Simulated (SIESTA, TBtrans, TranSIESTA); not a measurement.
## carbon nanotube (3, 3); a C-C pair replaced by N-N as built, then relaxed: current against bias, fitted and tested on a withheld row

System: carbon nanotube (3, 3); a C-C pair replaced by N-N as built, then relaxed, 118 C and 2 N in the cell. Cell as run: a = 12.068, b = 12.068, c = 24.595 Å, angles 90.0, 90.0, 90.0°, 120 atoms.

Method: PBE, numerical atomic orbitals (SZ), PseudoDojo norm-conserving files converted to PSML; open system by non-equilibrium Green functions (SIESTA 5.4.2, TranSIESTA 5.4.2 and TBtrans 5.4.2).

Current through one cell, both spins, from the zero-bias transmission.

Results; the value marked ? is withheld:

```
bias (V)  current (μA)
       0           0.0
    0.25          20.4
     0.5          40.8
    0.75          61.5
       1          83.1
    1.25             ?
     1.5         129.6
```

Q: What current should the row at bias = 1.25 V hold? Fit a suitable law to the other rows.

**Law.** With a transmission fixed at zero bias and a window split evenly, the current is odd in the bias: the first term is the conductance and the next ones follow the change of the transmission across the window. In symbols, I = c1 V + c3 V³ + c5 V⁵, with current in μA.

**Fit.** Least squares on 5 rows gives c1 = 81.162, c3 = 1.5317 and c5 = 0.35446.

```
bias (V)  computed     fit  computed − fit
    0.25      20.4   20.31            0.09
     0.5      40.8   40.78            0.02
    0.75      61.5   61.60           -0.10
       1      83.1   83.05            0.05
     1.5     129.6  129.60            0.00
```

In this fit the linear term is a conductance of 1.05 G₀ (G₀ = 77.48 μS).

**Prediction.** At bias = 1.25 V the law predicts 105.53 μA. The computed value is 106.0 μA, 0.47 above the prediction (0.4 % of it). The row lies between fitted rows, so this is an interpolation. The miss is 7.4 times the rms residual of the fit, 0.06.

Measured cost of this study's runs, whether or not they are used above (TBtrans, transmission, PBE, C59N, 120 atoms, k-mesh 1×1×2, basis SZ, transverse mesh 1×1): 6 runs, 14 s each, on 4 MPI ranks of Arm Neoverse V1, shared host.

Each time is that of one step. Some steps read the files of earlier runs, which need not all be listed here.

[Logs are printed without paths, hosts, clocks, repeated set-up lines and the standing remarks that a program may print on its own settings, such as how far it seeks lower states.]

[Hosts, paths, dates, database ids (printed as entryN), source tags and the programs' standing remarks are cut or masked in the printed files.]
